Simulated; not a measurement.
# 2H-TaS2 monolayer in a perpendicular field, part 2 of 2

What dipole does a perpendicular field induce in the 2H-TaS2 monolayer? A positive field points along +c.

Plane-wave DFT, PBE-D3(BJ), built-in PAW.

So far. Step 2 (Relaxation): The lattice constant a goes from 3.340 to 3.312 Å.

## 3. Atoms held, field 0

A sawtooth potential applies the field, turning back in the middle of the vacuum. With the dipole correction the typed value is the field outside the slab. The induced dipole is small, so the SCF threshold is tight.

The cell differs from the one that the last finished run ended in (c 37.988 → 21.134 Å).

input.yaml reads:

```yaml
crystal:
  lattice:
    - [3.311739836, 0.0, 0.0]
    - [-1.655869918, 2.8680508287, 0.0]
    - [0.0, 0.0, 21.134170297]
  atoms:
    - { symbol: S, position: [0.3333333333, 0.6666666667, 0.4258506425] }
    - { symbol: Ta, position: [0.0, 0.0, 0.5] }
    - { symbol: S, position: [0.3333333333, 0.6666666667, 0.5741493575] }
kpoints:
  mp_grid: { grid: [18, 18, 1] }
  band_path:
    path: [[0, 0, 0], [0.5, 0, 0], [0.33333333, 0.33333333, 0], [0, 0, 0]]
    npoints: 16
hamiltonian:
  xc: pbe
  dispersion: d3bj
scf:
  occupations: { method: fermi_dirac, width: 0.02585 }
  convergence: { dr2_threshold: 1.0e-10 }
efield:
  axis: 3
  dipole_correction: true
  ramp_position: 0.97
  ramp_width: 0.06
  amplitude: 0
output:
  dos: { projected: true, e_range: [-6, 5] }
  write_potential: true
  write_density: true
  volumetric_format: npy
  elf: true
```

Run with:

```sh
> dft run input.yaml --threads 2 --pin off --max-ram 3072MiB --backend cpu --events-out ev --progress --plain --runs-dir out
```

Numbers of over 12 decimals in the logs are rounded to 6 here.

Output:

```text
[...]
Crystal: 3 atoms, lattice volume = 200.737 Å³
Basis set: ecut = 420 eV, 3995 PW (Γ)
Bands: 17, of which v1, the nominal top of the filled ones, is band 13 counted from 1 (12 counted from 0)
Symmetry: 6 space group operations
k-points: 37 of 324 (time reversal used)
[...]
SCF iter   1: F=—  HF=-11740.411900 eV  |F-HF|=—  |Δ(HF+E_count)|=         —  Δρ=1.95e-3  dr2=8.48e-3  ethr=1.77e-3  p=0.000 e·Å  D=1.70e-14 V/Å  ΔV_dip=-0.00 eV  dr2_dipole=2.54e-9  V_vac-E_F(+/−)=5.69/5.69 eV  ⟨swp⟩=9.8  Hψ=4473  notcnv=0
efield: sawtooth ramp at fractional position 0.9700 (set: `efield.ramp_position`, or a place that a band, a saddle search or an elastic batch's reference lends), width 0.0600; the density the first Hamiltonian is built on has a dipole p = 0.000 e·Å; the dipole correction subtracts the counter field D = 1.70e-14 V/Å, which shifts the + side's vacuum level by -0.00 eV against the − side's; the planar-averaged density in the ramp window peaks in size at 1.9e-5 e/Å³
[...]
SCF iter   2: F=—  HF=-11740.417786 eV  |F-HF|=—  |Δ(HF+E_count)|=   5.89e-3  Δρ=6.03e-4  dr2=1.54e-3  ethr=3.39e-5  p=-0.000 e·Å  D=-6.78e-6 V/Å  ΔV_dip=0.00 eV  dr2_dipole=1.65e-9  V_vac-E_F(+/−)=5.95/5.95 eV  ⟨swp⟩=3.5  Hψ=1694  notcnv=0  defer=4
[...]
SCF iter   8: F=-11740.417730 eV  HF=-11740.417730 eV  |F-HF|=3.86e-10  |Δ(HF+E_count)|=   2.28e-8  Δρ=2.60e-7  dr2=9.76e-11  ethr=1.00e-12  p=0.000 e·Å  D=2.08e-8 V/Å  ΔV_dip=-0.00 eV  dr2_dipole=1.28e-15  V_vac-E_F(+/−)=5.91/5.91 eV  ⟨swp⟩=3.5  Hψ=2486  notcnv=0
SCF 1 converged in 8 iterations: F = -11740.417730 eV  dr2 = 9.76e-11
[...]
NSCF: frozen V_eff on 49 k-points
efield: sawtooth ramp at fractional position 0.9700 (kept from the solve that this one continues, or follows in the run), width 0.0600; the density the first Hamiltonian is built on has a dipole p = 0.000 e·Å; the dipole correction subtracts the counter field D = 2.08e-8 V/Å, which shifts the + side's vacuum level by -0.00 eV against the − side's; the planar-averaged density in the ramp window peaks in size at 2.7e-6 e/Å³
WARN: The output density's exchange-correlation potential varies sharply where the density is thin. Do not read a vacuum level from v_tot or v_xc, or from such a field of the output density. On a cell that repeats whose density bears no net charge and no dipole along the vacuum's axis use v_es (v_loc + v_h of the components); under efield.dipole_correction with no amplitude use v_es + v_field, which holds any externa [...]
SCF converged after 8 iterations
Free energy (F): -11740.417730 eV
[...]
Internal energy: -11740.412644 eV  (E = F + TS)
E sigma→0 (E₀):  -11740.415187 eV
Entropy (-TS):   -0.005086 eV (-1.695 meV/atom)
Fermi energy:    -1.428383 eV
Dipole field:    D = -0.000000 V/Å  (p = -0.000000 e·Å, saw-weighted, corrected)
Work function:   Φ+ = 5.9143 eV   Φ− = 5.9143 eV
Levels:          The Fermi level and band energies are counted from a zero that moves with the ramp; work functions are not
[...]
--- Band table (eV; the first three rows and the last of 37) ---
  k-point 0: bands = [... 9 lower, -3.0121, -2.6780, -2.6780, -0.4373, 1.8905, 1.8905, 1.9647, 1.9647]
  k-point 1: bands = [... 9 lower, -3.2165, -2.7526, -2.5662, -0.4760, 1.8585, 1.8715, 1.9346, 1.9884]
  k-point 2: bands = [... 9 lower, -3.5811, -2.9513, -2.4810, -0.6128, 1.6915, 1.8316, 1.8598, 2.2508]
  k-point 36: bands = [... 9 lower, -4.8866, -4.1630, -3.2207, -0.7160, 1.0360, 2.8196, 3.3706, 4.5506]
```

Elapsed: 11 s, on 2 threads of Intel Xeon Platinum 8488C (Sapphire Rapids), shared host; peak memory 0.55 GiB; 22 s of CPU time.

This step gave:

```
energy at zero smearing   : -11740.4152 eV
work function, upper face : 5.914 eV
dipole along the normal   : -3.03e-8 e·Å
```

Running mean over a fixed 2.8 Å (it still follows the layers) of the planar mean; the ramp of the sawtooth is left out. The electron's electrostatic potential energy less the Fermi level by z:

```
z (Å)  electron's electrostatic potential energy less the Fermi level (eV)
  3.0                                                                 5.91
  3.5                                                                 5.91
  4.0                                                                 5.91
  4.5                                                                 5.91
  5.0                                                                 5.91
  5.5                                                                 5.91
  6.0                                                                 5.88
  6.5                                                                 5.75
  7.0                                                                 5.11
  7.5                                                                 3.29
  8.0                                                                 1.00
  8.5                                                                -1.21
  9.0                                                                -4.28
  9.5                                                                -7.85
 10.0                                                                -9.43
 10.5                                                                -9.52
 11.0                                                                -9.49
 11.5                                                                -8.54
 12.0                                                                -5.29
 12.5                                                                -1.89
 13.0                                                                0.401
 13.5                                                                 2.69
 14.0                                                                 4.73
 14.5                                                                 5.67
 15.0                                                                 5.86
 15.5                                                                 5.90
 16.0                                                                 5.91
 16.5                                                                 5.91
 17.0                                                                 5.91
 17.5                                                                 5.91
 18.0                                                                 5.91
```

The density of states has structure finer than the step of the table below, so its rows give means over 0.2 eV, whole bins alone (the curve runs from -6 to 1.99 eV). Peaks (eV: height): -4.84: 4.38, -4.10: 4.93, -3.71: 7.28, -2.94: 7.12, -2.88: 6.65, -1.53: 8.12, -1.45: 5.20.

Density of states against energy, zero at the Fermi level; means over each step:

```
energy (eV)  density of states (states/eV a cell)
       -5.8                                 0.216
       -5.6                                  1.26
       -5.4                                  1.62
       -5.2                                  1.99
       -5.0                                  2.85
       -4.8                                  3.03
       -4.6                                  1.23
       -4.4                                  1.73
       -4.2                                  1.85
       -4.0                                  2.55
       -3.8                                  5.56
       -3.6                                  1.45
       -3.4                                  1.10
       -3.2                                  1.06
       -3.0                                  2.68
       -2.8                                  4.68
       -2.6                                  2.10
       -2.4                                  1.96
       -2.2                                  2.11
       -2.0                                  2.27
       -1.8                                  2.93
       -1.6                                  4.37
       -1.4                                  3.86
       -1.2                                  2.36
       -1.0                                  2.01
       -0.8                                     0
       -0.6                                     0
       -0.4                                 0.675
       -0.2                                  2.81
        0.0                                  2.52
        0.2                                  1.45
        0.4                                  1.04
        0.6                                 0.782
        0.8                                 0.462
        1.0                                 0.219
        1.2                                     0
```

Projected DOS per atom over height of the atomic layer and energy from the Fermi level. Layers: S Ta S from below.

Ten even steps from '_' (0.00 states/eV) to '@' (1.83 states/eV), each cell a mean:
```
______
______
______
__::__
__==__
..@@..
__==__
______
++__++
@@::@@
++--++
------
------
%%++%%
::..::
**==**
**==**
--::--
--==--
======
::::::
______
```
Columns: height of the atomic layer (Å) from 9 to 12.1; rows upwards: energy from the Fermi level (eV) from -5.96 to 1.96.

Electronic bands along the path, in eV, zero at the Fermi level:

```
  point  band 9  band 10  band 11  band 12  band 13  band 14  band 15  band 16
      Γ   -2.39    -1.58    -1.25    -1.25     0.99     3.32     3.32     3.39
halfway   -3.23    -2.22    -1.74    -1.26     0.01     3.11     3.17     3.70
      M   -3.81    -2.89    -1.58    -1.20    -0.27     3.73     4.09     4.47
halfway   -3.73    -2.88    -2.46    -1.61     0.21     3.26     4.35     4.61
      K   -3.91    -3.46    -2.73    -1.79     0.71     2.46     4.25     4.80
halfway   -3.39    -2.81    -1.96    -1.05    -0.05     2.80     3.55     3.63
      Γ   -2.39    -1.58    -1.25    -1.25     0.99     3.32     3.32     3.39
```

Valence density in the ca plane at fractional y = 0.667, with atoms of S within 0.2 Å of it. It is the smooth field of the valence electrons, not physical close to the nuclei.

Ten even steps from '0' (0.0 e/Å³) to '9' (1.1 e/Å³), each cell a mean:
```
00000000000000000001122354221100000000000000
00000000000000000000112365211100000000000000
00000000000000000012232333223210000000000000
00000000000000000135764322357641000000000000
00000000000000000269897322589883100000000000
00000000000000000388378322694595100000000000
00000000000000000278687322596794100000000000
00000000000000000147985322479862000000000000
00000000000000000013443333344421000000000000
```
Columns run along c (16.0 Å, from fractional 0.08 to 0.84 of the cell), rows up along a (3.3 Å). Atoms in or near the plane, at fractional coordinates: S at (0.43, 0.33), S at (0.57, 0.33).

Electrostatic potential energy in the ca plane at fractional y = 0.667, with atoms of S within 0.2 Å of it. With pseudopotentials it is smooth inside the atoms' cores, unlike the true potential.

Ten even steps from '0' (-35 eV) to '9' (4 eV), each cell a mean:
```
99999999999999999999987545688999999999999999
99999999999999999999987544689999999999999999
99999999999999999998887656788899999999999999
99999999999999999985457777764479999999999999
99999999999999999850005888620027999999999999
99999999999999999820103788500006999999999999
99999999999999999830003788600017999999999999
99999999999999999962136778741148999999999999
99999999999999999997777766777789999999999999
```
Columns run along c (16.0 Å, from fractional 0.08 to 0.84 of the cell; values clipped at the 3rd and 97th percentile), rows up along a (3.3 Å). Atoms in or near the plane, at fractional coordinates: S at (0.43, 0.33), S at (0.57, 0.33).

ELF in the ca plane at fractional y = 0.667, with atoms of S within 0.2 Å of it. It is the smooth field of the valence electrons, not physical close to the nuclei.

Ten even steps from '0' (0.00) to '9' (0.94), each cell a mean:
```
00000000000000000112332222123321000000000000
00000000000000000001221232112110000000000000
00000000000000001345653111256654210000000000
00000000000000135788887312588888641000000000
00000000000000258998578523786699863100000000
00000000000001368995037523761289974200000000
00000000000001368996257523763499974100000000
00000000000000147898887423688899852100000000
00000000000000013578875212478876420000000000
```
Columns run along c (16.0 Å, from fractional 0.08 to 0.84 of the cell), rows up along a (3.3 Å). Atoms in or near the plane, at fractional coordinates: S at (0.43, 0.33), S at (0.57, 0.33).

The work function of the upper face is 5.91 eV.

## 4. Single point, field 0.1 V/Å

Changes to input.yaml since step 3:

```diff
@@ -25,5 +25,4 @@
   ramp_width: 0.06
-  amplitude: 0
+  amplitude: 0.1
 output:
-  dos: { projected: true, e_range: [-6, 5] }
   write_potential: true
@@ -31,2 +30 @@
   volumetric_format: npy
-  elf: true
```

Output:

```text
[...]
Crystal: 3 atoms, lattice volume = 200.737 Å³
Basis set: ecut = 420 eV, 3995 PW (Γ)
Bands: 17, of which v1, the nominal top of the filled ones, is band 13 counted from 1 (12 counted from 0)
Symmetry: 6 space group operations
k-points: 37 of 324 (time reversal used)
[...]
--- Band table (eV; the first three rows and the last of 37) ---
  k-point 0: bands = [... 9 lower, -3.0125, -2.6784, -2.6784, -0.4377, 1.8900, 1.8900, 1.9645, 1.9645]
  k-point 1: bands = [... 9 lower, -3.2169, -2.7530, -2.5666, -0.4764, 1.8566, 1.8725, 1.9340, 1.9883]
  k-point 2: bands = [... 9 lower, -3.5814, -2.9516, -2.4814, -0.6131, 1.6904, 1.8316, 1.8594, 2.2505]
  k-point 36: bands = [... 9 lower, -4.8871, -4.1633, -3.2210, -0.7163, 1.0357, 2.8192, 3.3702, 4.5503]
[key lines of the parts left out:]
SCF converged after 11 iterations
Free energy (F): -11740.419071 eV
Fermi energy:    -1.428711 eV
Dipole field:    D = 0.024186 V/Å  (p = 0.026830 e·Å, saw-weighted, corrected)
```

It took 11 s on 2 threads; peak memory 0.52 GiB; 22 s of CPU time.

The dipole is 0.0268 e·Å.

## 5. Atoms held, field -0.1 V/Å

Changes to input.yaml since step 4:

```diff
@@ -25,3 +25,3 @@
   ramp_width: 0.06
-  amplitude: 0.1
+  amplitude: -0.1
 output:
```

Output:

```text
[...]
Crystal: 3 atoms, lattice volume = 200.737 Å³
Basis set: ecut = 420 eV, 3995 PW (Γ)
Bands: 17, of which v1, the nominal top of the filled ones, is band 13 counted from 1 (12 counted from 0)
Symmetry: 6 space group operations
k-points: 37 of 324 (time reversal used)
[...]
--- Band table (eV; the first three rows and the last of 37) ---
  k-point 0: bands = [... 9 lower, -3.0125, -2.6784, -2.6784, -0.4377, 1.8900, 1.8900, 1.9645, 1.9645]
  k-point 1: bands = [... 9 lower, -3.2169, -2.7530, -2.5666, -0.4764, 1.8566, 1.8725, 1.9340, 1.9883]
  k-point 2: bands = [... 9 lower, -3.5814, -2.9516, -2.4814, -0.6131, 1.6904, 1.8316, 1.8594, 2.2505]
  k-point 36: bands = [... 9 lower, -4.8871, -4.1633, -3.2210, -0.7163, 1.0357, 2.8192, 3.3702, 4.5503]
[key lines of the parts left out:]
SCF converged after 11 iterations
Free energy (F): -11740.419071 eV
Fermi energy:    -1.428711 eV
Dipole field:    D = -0.024185 V/Å  (p = -0.026830 e·Å, saw-weighted, corrected)
```

Run time: 11 s. Hardware: 2 threads; peak memory 0.52 GiB; 21 s of CPU time.

The dipole is -0.0268 e·Å.

## 6. Response, atoms held

This step: plane-wave DFT, PBE-D3(BJ), built-in PAW; response to a field along the normal, atoms held.

The dipoles give the slope, and the difference of two potentials shows where the field is screened.

This step gave:

```yaml
equivalent_conductor_thickness_p_eps_0ae: 5.111 Å
distance_between_the_outer_atoms: 3.134 Å
```

Dipole of the cell against applied field:

```
applied field (V/Å)  dipole of the cell (e·Å)
            -0.1000                   -0.0268
             0.0000                   -3.0e-8
             0.1000                    0.0268
```

Local field over the applied field, running mean. From the potentials at -0.1 and 0.1 V/Å; running mean over 2.5 Å. The local field over applied field by z:

z (Å), local field over applied field and a bar:
```
     4.11      1.000 ##############################
     4.55      0.999 ##############################
     4.99      0.998 ##############################
     5.43      0.993 ##############################
     5.87      0.981 #############################
     6.31      0.952 #############################
     6.75      0.888 ###########################
     7.19      0.775 #######################
     7.63      0.626 ##################
     8.07      0.468 #############
     8.51      0.309 ########
     8.95      0.175 ####
     9.39      0.094 ##
     9.83      0.059 #
    10.27      0.039 
    10.86      0.039 
    11.30      0.059 #
    11.74      0.094 ##
    12.18      0.175 ####
    12.62      0.309 ########
    13.06      0.468 #############
    13.50      0.626 ##################
    13.94      0.775 #######################
    14.38      0.888 ###########################
    14.82      0.952 #############################
    15.26      0.981 #############################
    15.70      0.993 ##############################
    16.14      0.998 ##############################
    16.58      0.999 ##############################
    17.02      1.000 ##############################
```

Electrons, planar mean, per unit field. Table of induced electron density by z:

z (Å), induced electron density (e/Å³ per V/Å) and a bar from the least value:
```
     4.11    0.00000 ###############
     4.40    0.00000 ###############
     4.84    0.00001 ###############
     5.14    0.00001 ###############
     5.58    0.00004 ###############
     5.87    0.00008 ###############
     6.16    0.00016 ################
     6.60    0.00041 #################
     6.90    0.00076 ##################
     7.19    0.00134 ####################
     7.63    0.00276 ##########################
     7.93    0.00368 ##############################
     8.37    0.00313 ############################
     8.66    0.00137 #####################
     8.95    0.00065 ##################
     9.39    0.00097 ###################
     9.69   -0.00002 ###############
     9.98   -0.00103 ###########
    10.42   -0.00039 #############
    10.71    0.00039 #################
    11.15    0.00103 ###################
    11.45    0.00002 ###############
    11.74   -0.00097 ###########
    12.18   -0.00065 ############
    12.47   -0.00137 #########
    12.77   -0.00313 ##
    13.21   -0.00368 
    13.50   -0.00276 ####
    13.94   -0.00134 ##########
    14.24   -0.00076 ############
    14.53   -0.00041 #############
    14.97   -0.00016 ##############
    15.26   -0.00008 ###############
    15.56   -0.00004 ###############
    16.00   -0.00001 ###############
    16.29   -0.00001 ###############
    16.73    0.00000 ###############
    17.02    0.00000 ###############
```

By hand: between -0.1 and 0.1 V/Å the dipole changes by 0.05366 e·Å, a slope of 0.2683 e·Å²/V. A perfect conductor of thickness t has p = ε₀AEt, so t = 180.95 × 0.2683 / 9.498 = 5.11 Å (e/ε₀ = 180.95 V·Å, A in Å²).

The induced dipole is that of a conductor 5.11 Å thick.

## 7. Results

```yaml
gap_without_field: none
work_function_upper_face: 5.91 eV
equivalent_conductor_thickness_atoms_held: 5.11 Å
```

The induced dipole equals that of a perfect conductor 5.11 Å thick, while the outer atoms lie 3.13 Å apart. There is no gap over 0.03 eV, with or without the field. The first relaxation ran with spin and lost its moment, and the later runs have none; other magnetic states were not tried. Spin-orbit coupling is left out, which matters for the bands of elements this heavy.

[Logs are printed without paths, hosts, clocks, repeated set-up lines and the standing remarks that a program may print on its own settings, such as how far it seeks lower states.]

[Hosts, paths, dates, database ids (printed as entryN), source tags and the programs' standing remarks are cut or masked in the printed files.]

[Maps of the electrostatic potential energy from the program leave out the sawtooth potential of an applied field or a dipole correction, so their vacuum need not be flat; planar profiles and work functions include it.]

[The density of states shown here was stored with 400 of the rows of the run's finer table, so its peaks can read low, often by over a quarter, or be missed, and its means over a window can be off by a tenth or more.]
